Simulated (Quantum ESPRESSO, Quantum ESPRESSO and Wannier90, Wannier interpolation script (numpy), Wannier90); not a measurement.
**honeycomb SnPb sheet capped with F on both sides: spin Hall conductivity from Wannier functions**

Aim: the intrinsic spin Hall conductivity of honeycomb SnPb sheet capped with F on both sides and its change with filling.

Program: Quantum ESPRESSO and Wannier90. Level of theory: PBE, plane waves, spinors with spin–orbit coupling; Wannier interpolation. Results are calculated unless marked as measured.

## Step 1: The structure

The cell holds 4 atoms: 1 Sn, 1 Pb and 2 F. Its edges and angles: a = 5.067 Å, b = 5.067 Å, c = 17.590 Å, α = 90.0°, β = 90.0°, γ = 120.0°. own sheet built from covalent radii, 13 A of vacuum; start for a relaxation. Vacuum lies along c.

 

## Step 2: Coarse relaxation

The built sheet is only a guess, so atoms and in-plane cell are relaxed first, cheaply: no spin–orbit coupling and a coarse mesh. The height of the cell is held.

relax.in reads:

```
&control
  calculation = 'vc-relax', prefix = 'w', outdir = './tmp', pseudo_dir = './pseudo', forc_conv_thr = 2e-03, etot_conv_thr = 1e-5, nstep = 45
/
&system
  ibrav = 0, nat = 4, ntyp = 3
  ecutwfc = 76
  occupations = 'smearing', smearing = 'fd', degauss = 0.003675
/
&electrons
  conv_thr = 1e-09, mixing_beta = 0.4, electron_maxstep = 100
/
&ions
/
&cell
  cell_dofree = '2Dxy', press_conv_thr = 2.0
/
CELL_PARAMETERS angstrom
 5.0669980000 0.0000000000 0.0000000000
 -2.5334990000 4.3881490000 0.0000000000
 0.0000000000 0.0000000000 17.5900000000
ATOMIC_SPECIES
 Sn 1.0 Sn.upf
 Pb 1.0 Pb.upf
 F 1.0 F.upf
ATOMIC_POSITIONS crystal
 Sn 0.3333333300 0.6666666700 0.5180500300
 Pb 0.6666666700 0.3333333300 0.4839397400
 F 0.3333333300 0.6666666700 0.6294769800
 F 0.6666666700 0.3333333300 0.3685332600
K_POINTS automatic
 4 4 1 0 0 0
```

The run is started by

```
$ OMP_NUM_THREADS=1 mpirun -n 4 pw.x -nk 4 -in relax.in > relax.out
```

What it wrote:

```text
[excerpt: banner, timings and solver notes left out]
Program PWSCF v.7.5 starts
     bravais-lattice index     =            0
     lattice parameter (alat)  =       9.5752  a.u.
     unit-cell volume          =    2639.3351 (a.u.)^3
     number of atoms/cell      =            4
     number of atomic types    =            3
     number of electrons       =        42.00
     number of Kohn-Sham states=           25
[...]
Called by electrons:
     Called by c_bands:
     Called by *egterg:
     Called by h_psi:
                                        0.00s GPU  (     425 calls)
     General routines
     Parallel routines
=------------------------------------------------------------------------------=
   JOB DONE.
=------------------------------------------------------------------------------=
=------------------------------------------------------------------------------=
   JOB DONE.
=------------------------------------------------------------------------------=
[key lines of the parts left out:]
!    total energy              =    -397.01176991 Ry
the Fermi energy is    -3.7815 ev
convergence has been achieved in  14 iterations
```

Run time: 2.9 min. Hardware: 4 MPI ranks of Arm Neoverse V2, shared host.

Over 12 geometries the lattice constant goes from 5.067 to 5.235 Å and the thickness between the outer atoms from 4.59 to 4.50 Å; the total force ends at 0.054 eV/Å.

## Step 3: Relaxation

A finer mesh and a tighter force limit carry the relaxation on; a new start also renews the basis for the changed cell.

relax.in reads:

```
&control
  calculation = 'vc-relax', prefix = 'w', outdir = './tmp', pseudo_dir = './pseudo', forc_conv_thr = 4e-04, etot_conv_thr = 1e-5, nstep = 45
/
&system
  ibrav = 0, nat = 4, ntyp = 3
  ecutwfc = 76
  occupations = 'smearing', smearing = 'fd', degauss = 0.003675
/
&electrons
  conv_thr = 1e-09, mixing_beta = 0.4, electron_maxstep = 100
/
&ions
/
&cell
  cell_dofree = '2Dxy', press_conv_thr = 0.5
/
CELL_PARAMETERS angstrom
 5.2350380259 0.0000000000 0.0000000000
 -2.6175190130 4.5336759202 0.0000000000
 0.0000000000 0.0000000000 17.5900000000
ATOMIC_SPECIES
 Sn 1.0 Sn.upf
 Pb 1.0 Pb.upf
 F 1.0 F.upf
ATOMIC_POSITIONS crystal
 Sn 0.3333333333 0.6666666667 0.5140245216
 Pb 0.6666666667 0.3333333333 0.4888026544
 F 0.3333333333 0.6666666667 0.6265015619
 F 0.6666666667 0.3333333333 0.3706712720
K_POINTS automatic
 5 5 1 0 0 0
```

What it wrote:

```text
[excerpt: banner, timings and solver notes left out]
[banner, memory and clock lines left out]
     bravais-lattice index     =            0
     lattice parameter (alat)  =       9.8928  a.u.
     unit-cell volume          =    2817.2978 (a.u.)^3
     number of atoms/cell      =            4
     number of atomic types    =            3
     number of electrons       =        42.00
     number of Kohn-Sham states=           25
[...]
total   stress  (Ry/bohr**3)                   (kbar)     P=       -0.03
   0.00000093   0.00000000   0.00000000            0.14        0.00        0.00
   0.00000000   0.00000093  -0.00000000            0.00        0.14       -0.00
  -0.00000000   0.00000000  -0.00000238           -0.00        0.00       -0.35
     XML data file, charge density, pseudopotentials, collected wavefunctions
                                        0.00s GPU  (     679 calls)
                                        0.00s GPU  (     679 calls)
[key lines of the parts left out:]
!    total energy              =    -397.01364129 Ry
the Fermi energy is    -3.7932 ev
convergence has been achieved in  14 iterations
```

Wall time 4.1 min (4 MPI ranks); 16 min of CPU time.

Over 10 geometries the lattice constant goes from 5.235 to 5.243 Å and the thickness between the outer atoms from 4.50 to 4.47 Å; the total force ends at 0.0044 eV/Å.

## Step 4: SCF on spinors

A spin Hall current needs spin–orbit coupling here, so the states are spinors from the start. The run fixes the density and the energy scale for the windows of the Wannier step.

scf.in reads:

```
&control
  calculation = 'scf', prefix = 'w', outdir = './tmp', pseudo_dir = './pseudo'
/
&system
  ibrav = 0, nat = 4, ntyp = 3
  ecutwfc = 71
  occupations = 'smearing', smearing = 'fd', degauss = 0.003675
  nbnd = 55
  noncolin = .true., lspinorb = .true.
/
&electrons
  conv_thr = 1e-09, mixing_beta = 0.4, mixing_mode = 'plain', electron_maxstep = 100
/
CELL_PARAMETERS angstrom
 5.24322391 0.00000000 0.00000000
 -2.62161196 4.54076511 0.00000000
 0.00000000 0.00000000 17.59000000
ATOMIC_SPECIES
 Sn 1.0 Sn.upf
 Pb 1.0 Pb.upf
 F 1.0 F.upf
ATOMIC_POSITIONS crystal
 Sn 0.33333333 0.66666667 0.51319609
 Pb 0.66666667 0.33333333 0.48965277
 F 0.33333333 0.66666667 0.62567389
 F 0.66666667 0.33333333 0.37147726
K_POINTS automatic
 5 5 1 0 0 0
```

The run is started by

```
$ OMP_NUM_THREADS=1 mpirun -n 4 pw.x -nk 4 -in scf.in > scf.out
```

What it wrote:

```text
[excerpt: banner, timings and solver notes left out]
[banner, memory and clock lines left out]
     bravais-lattice index     =            0
     lattice parameter (alat)  =       9.9083  a.u.
     unit-cell volume          =    2826.1153 (a.u.)^3
     number of atoms/cell      =            4
     number of atomic types    =            3
     number of electrons       =        42.00
     number of Kohn-Sham states=           55
     kinetic-energy cutoff     =      71.0000  Ry
     charge density cutoff     =     284.0000  Ry
     scf convergence threshold =      1.0E-09
     mixing beta               =       0.4000
     number of iterations used =            8  plain     mixing
     Exchange-correlation= PBE
                           (   1   4   3   4   0   0   0)
     Non magnetic calculation with spin-orbit
     celldm(1)=   9.908257  celldm(2)=   0.000000  celldm(3)=   0.000000
     celldm(4)=   0.000000  celldm(5)=   0.000000  celldm(6)=   0.000000
     crystal axes: (cart. coord. in units of alat)
               a(1) = (   1.000000   0.000000   0.000000 )
               a(2) = (  -0.500000   0.866025   0.000000 )
               a(3) = (   0.000000   0.000000   3.354806 )
     reciprocal axes: (cart. coord. in units 2 pi/alat)
               b(1) = (  1.000000  0.577350 -0.000000 )
               b(2) = (  0.000000  1.154701  0.000000 )
               b(3) = (  0.000000 -0.000000  0.298080 )
     PseudoPot. # 1 for Sn read from file:
     ./pseudo/Sn.upf
     Pseudo is Norm-conserving + core correction, Zval = 14.0
     Generated using ONCVPSP code by D. R. Hamann
     PseudoPot. # 2 for Pb read from file:
     ./pseudo/Pb.upf
     Pseudo is Norm-conserving + core correction, Zval = 14.0
     Generated using ONCVPSP code by D. R. Hamann
     PseudoPot. # 3 for F  read from file:
     ./pseudo/F.upf
     Pseudo is Norm-conserving + core correction, Zval =  7.0
     Generated using ONCVPSP code by D. R. Hamann
     atomic species   valence    mass     pseudopotential
     Sn               14.00     1.00000     Sn( 1.00)
     Pb               14.00     1.00000     Pb( 1.00)
     F                 7.00     1.00000     F ( 1.00)
      6 Sym. Ops. (no inversion) found
   Cartesian axes
     site n.     atom                  positions (alat units)
         1        Sn     tau(   1) = (  -0.0000000   0.5773503   1.7216734  )
[... cut ...]
    -4.2083  -4.2083  -3.4545  -3.4545  -1.9424  -1.9424  -0.7314  -0.7314
    -0.2326  -0.2326   1.6258   1.6258   2.5713   2.5713   2.9559
          k = 0.0000 0.2309 0.0000 ( 28561 PWs)   bands (ev):
   -26.8314 -26.8313 -25.8122 -25.8122 -25.4943 -25.4936 -25.4802 -25.4796
   -24.7883 -24.7881 -24.7365 -24.7365 -24.3249 -24.3242 -21.7360 -21.7360
   -21.5611 -21.5610 -19.1969 -19.1967 -19.1098 -19.1097 -19.0006 -18.9999
   -12.5891 -12.5886  -9.6978  -9.6851  -7.4671  -7.4460  -7.3779  -7.3607
    -7.2846  -7.1849  -6.7519  -6.5565  -6.5064  -6.4748  -6.1537  -6.1215
    -4.2622  -4.2055  -3.1236  -3.0534  -1.6499  -1.6495  -0.4495  -0.3601
     0.3944   0.4184   2.0971   2.1067   2.1730   2.3289   3.1344
          k = 0.0000 0.4619 0.0000 ( 28571 PWs)   bands (ev):
   -26.8312 -26.8311 -25.8130 -25.8130 -25.4946 -25.4941 -25.4793 -25.4790
   -24.7901 -24.7900 -24.7367 -24.7367 -24.3241 -24.3236 -21.7324 -21.7323
   -21.5599 -21.5598 -19.1930 -19.1928 -19.1099 -19.1097 -18.9956 -18.9951
   -12.0856 -12.0856 -10.4253 -10.4190  -7.6089  -7.6061  -7.4524  -7.4402
    -7.3607  -7.3457  -6.7892  -6.7121  -6.5286  -6.5156  -6.2901  -6.2885
    -4.5585  -4.5452  -2.9411  -2.9179  -0.9505  -0.9482   0.5569   0.6165
     1.3075   1.4383   2.1045   2.1388   3.0662   3.1171   3.6732
          k = 0.2000 0.3464 0.0000 ( 28573 PWs)   bands (ev):
   -26.8312 -26.8312 -25.8130 -25.8126 -25.4949 -25.4936 -25.4799 -25.4787
   -24.7909 -24.7885 -24.7369 -24.7364 -24.3244 -24.3235 -21.7367 -21.7294
   -21.5602 -21.5600 -19.1993 -19.1877 -19.1109 -19.1088 -18.9967 -18.9960
   -12.2167 -12.2149 -10.2448 -10.2190  -7.5515  -7.5313  -7.4782  -7.4475
    -7.3528  -7.3215  -6.8054  -6.6711  -6.5643  -6.5101  -6.2834  -6.2554
    -4.8740  -4.6272  -2.3619  -2.0671  -1.1534  -1.1356  -0.4365  -0.0260
     1.0299   1.2202   2.0326   2.3951   2.8122   2.8750   3.2558
          k = 0.2000 0.5774 0.0000 ( 28536 PWs)   bands (ev):
   -26.8311 -26.8311 -25.8135 -25.8128 -25.4952 -25.4936 -25.4798 -25.4781
   -24.7925 -24.7888 -24.7372 -24.7363 -24.3240 -24.3232 -21.7371 -21.7253
   -21.5597 -21.5594 -19.2007 -19.1821 -19.1116 -19.1082 -18.9942 -18.9938
   -11.8246 -11.8152 -10.7633 -10.7221  -7.6211  -7.5966  -7.5193  -7.4705
    -7.4122  -7.3845  -6.8006  -6.7350  -6.5897  -6.5436  -6.3233  -6.2855
    -5.1425  -4.9155  -1.9205  -1.6550  -0.5327  -0.4933   0.0378   0.2134
     0.7079   0.9893   2.4908   2.6266   2.7601   2.8770   3.7030
     the Fermi energy is    -3.7903 ev
!    total energy              =    -396.63949490 Ry
     estimated scf accuracy    <          2.4E-10 Ry
     smearing contrib. (-TS)   =      -0.00000619 Ry
     internal energy E=F+TS    =    -396.63948872 Ry
     The total energy is F=E-TS. E is the sum of the following terms:
     one-electron contribution =   -1010.56219461 Ry
     hartree contribution      =     515.97657861 Ry
     xc contribution           =    -105.78263578 Ry
     ewald contribution        =     203.72876306 Ry
     convergence has been achieved in  11 iterations
     XML data file, charge density, pseudopotentials, collected wavefunctions
                                        0.00s GPU  (     119 calls)
                                        0.00s GPU  (     119 calls)
```

Run time: 1.9 min. Hardware: 4 MPI ranks.

This step gave:

| Property | Result |
| --- | --- |
| Fermi energy | -3.790 eV |

The run, held to time reversal, converged; its Fermi energy lies at -3.79 eV on this program's zero.

## Step 5: States along a path

A path that lies mostly off the mesh serves as the test of the interpolation.

bands.in reads:

```
&control
  calculation = 'bands', prefix = 'w', outdir = './tmp', pseudo_dir = './pseudo', verbosity = 'low'
/
&system
  ibrav = 0, nat = 4, ntyp = 3
  ecutwfc = 71
  occupations = 'smearing', smearing = 'fd', degauss = 0.003675
  nbnd = 55
  noncolin = .true., lspinorb = .true.
/
&electrons
  conv_thr = 1e-09, mixing_beta = 0.4, mixing_mode = 'plain', electron_maxstep = 100, diago_full_acc = .true.
/
CELL_PARAMETERS angstrom
 5.24322391 0.00000000 0.00000000
 -2.62161196 4.54076511 0.00000000
 0.00000000 0.00000000 17.59000000
ATOMIC_SPECIES
 Sn 1.0 Sn.upf
 Pb 1.0 Pb.upf
 F 1.0 F.upf
ATOMIC_POSITIONS crystal
 Sn 0.33333333 0.66666667 0.51319609
 Pb 0.66666667 0.33333333 0.48965277
 F 0.33333333 0.66666667 0.62567389
 F 0.66666667 0.33333333 0.37147726
K_POINTS crystal_b
4
 0.00000000 0.00000000 0.00000000 10
 0.50000000 -0.00000000 0.00000000 10
 0.33333333 0.33333333 0.00000000 10
 0.00000000 0.00000000 0.00000000 10
```

The run is started by

```
$ OMP_NUM_THREADS=1 mpirun -n 4 pw.x -nk 4 -in bands.in > bands.out
```

What it wrote:

```text
[excerpt: banner, timings and solver notes left out]
[banner, memory and clock lines left out]
     bravais-lattice index     =            0
     lattice parameter (alat)  =       9.9083  a.u.
     unit-cell volume          =    2826.1153 (a.u.)^3
     number of atoms/cell      =            4
     number of atomic types    =            3
     number of electrons       =        42.00
     number of Kohn-Sham states=           55
     kinetic-energy cutoff     =      71.0000  Ry
     charge density cutoff     =     284.0000  Ry
     Exchange-correlation= PBE
[...]
-26.8315 -26.8315 -25.8118 -25.8118 -25.4937 -25.4937 -25.4806 -25.4806
   -24.7870 -24.7870 -24.7363 -24.7363 -24.3250 -24.3250 -21.7382 -21.7382
   -21.5617 -21.5617 -19.1992 -19.1992 -19.1096 -19.1096 -19.0032 -19.0032
   -12.7953 -12.7953  -9.3896  -9.3896  -7.4019  -7.4019  -7.3197  -7.3197
    -7.1545  -7.1545  -6.5524  -6.5524  -6.4382  -6.4382  -5.7468  -5.7468
    -4.2082  -4.2082  -3.4544  -3.4544  -1.9424  -1.9424  -0.7314  -0.7314
    -0.2325  -0.2325   1.6259   1.6259   2.5714   2.5714   2.9558
     XML data file, pseudopotentials, collected wavefunctions
                                        0.00s GPU  (     757 calls)
                                        0.00s GPU  (     757 calls)
```

Elapsed: 6.9 min, on 4 MPI ranks.

## Step 6: States on the Wannier mesh

This interface needs every point of a uniform mesh, without symmetry, and many empty states for the outer window.

nscf.in reads:

```
&control
  calculation = 'nscf', prefix = 'w', outdir = './tmp', pseudo_dir = './pseudo', verbosity = 'low'
/
&system
  ibrav = 0, nat = 4, ntyp = 3
  ecutwfc = 71
  occupations = 'smearing', smearing = 'fd', degauss = 0.003675
  nbnd = 173
  noncolin = .true., lspinorb = .true.
  nosym = .true., noinv = .true.
/
&electrons
  conv_thr = 1e-09, mixing_beta = 0.4, mixing_mode = 'plain', electron_maxstep = 100, diago_full_acc = .true.
/
CELL_PARAMETERS angstrom
 5.24322391 0.00000000 0.00000000
 -2.62161196 4.54076511 0.00000000
 0.00000000 0.00000000 17.59000000
ATOMIC_SPECIES
 Sn 1.0 Sn.upf
 Pb 1.0 Pb.upf
 F 1.0 F.upf
ATOMIC_POSITIONS crystal
 Sn 0.33333333 0.66666667 0.51319609
 Pb 0.66666667 0.33333333 0.48965277
 F 0.33333333 0.66666667 0.62567389
 F 0.66666667 0.33333333 0.37147726
K_POINTS crystal
9
 0.0000000000 0.0000000000 0.0000000000 0.11111111
 0.0000000000 0.3333333333 0.0000000000 0.11111111
 0.0000000000 0.6666666667 0.0000000000 0.11111111
 ... (the rest of the uniform mesh)
```

The run is started by

```
$ OMP_NUM_THREADS=1 mpirun -n 4 pw.x -nk 4 -in nscf.in > nscf.out
```

What it wrote:

```text
[excerpt: banner, timings and solver notes left out]
[banner, memory and clock lines left out]
     bravais-lattice index     =            0
     lattice parameter (alat)  =       9.9083  a.u.
     unit-cell volume          =    2826.1153 (a.u.)^3
     number of atoms/cell      =            4
     number of atomic types    =            3
     number of electrons       =        42.00
     number of Kohn-Sham states=          173
     kinetic-energy cutoff     =      71.0000  Ry
     charge density cutoff     =     284.0000  Ry
[...]
14.1561  14.1680  14.3900  14.4036  14.4678  14.4699  14.5127  14.5303
    14.6666  14.6768  14.7073  14.7157  14.7360  14.7556  14.8508  14.8594
    14.8691  14.8694  14.9715  14.9955  15.1205  15.1272  15.1525  15.1813
    15.7645  15.7851  15.8018  15.8402  16.4779  16.5006  16.5729  16.6415
    17.3416  17.3424  17.6149  17.6241  17.6396
     the Fermi energy is    -3.8305 ev
     (compare with:    -3.7903 eV, computed in scf)
     XML data file, pseudopotentials, collected wavefunctions
                                        0.00s GPU  (     273 calls)
                                        0.00s GPU  (     273 calls)
```

Wall time 15 min (4 MPI ranks).

## Step 7: The interface to Wannier90

Overlaps between neighbouring points give spreads and the position operator; the spin matrices serve the spin current.

pw2wan.in reads:

```
&inputpp
  outdir = './tmp', prefix = 'w', seedname = 'w'
  write_mmn = .true., write_amn = .true., write_spn = .true., spn_formatted = .true.
/
```

The run is started by

```
$ OMP_NUM_THREADS=1 mpirun -n 4 pw2wannier90.x -in pw2wan.in > pw2wannier90.out
```

What it wrote:

```text
[excerpt: banner, timings and solver notes left out]
[banner, memory and clock lines left out]
     Reading nscf_save data
     ./tmp/w.save/
     IMPORTANT: XC functional enforced from input :
     Exchange-correlation= PBE
                           (   1   4   3   4   0   0   0)
     Any further DFT definition will be discarded
     Please, verify this is what you really want
     Reading collected, re-writing distributed wavefunctions
      Spin CASE ( non-collinear )
  Wannier mode is: standalone
  -----------------
  *** Reading nnkp
  -----------------
[...]
-0.000005    0.577353    1.721687  1  1  1    1.000000
[... cut ...]
  *** Compute  A projections
  Number of local k points =        9
  AMN calculated
  ---------------
  *** Compute  M
  ---------------
  Number of local k points =        9
  MMN calculated
  ------------------
  *** Compute  Spin
  ------------------
  Number of local k points =        9
  SPIN calculated
  *** Orbital terms are not computed
  *** SHC terms are not computed
  ----------------
  *** Write bands
  ----------------
  *** Plot info is not printed
  *** Parity info is not printed
  ------------
  *** Stop pp
  ------------
     Internal routines:
     Internal routines:
```

Elapsed: 88 s, on 4 MPI ranks.

(Part 1 of 3 ends here.)

[Logs and program files are shortened in this print: banners, set-up blocks, solver, clock and traceback lines can be left out without a mark of their own.]

[Logs are printed without paths, hosts, clocks, repeated set-up lines and the standing remarks that a program may print on its own settings, such as how far it seeks lower states.]

[Hosts, paths, dates, database ids (printed as entryN), source tags and the programs' standing remarks are cut or masked in the printed files.]

[Where a cell is said to come from a database of computed structures, the database is the Materials Project.]

[Lattice constants of own cells that a recipe calls measured were typed without a cited source.]
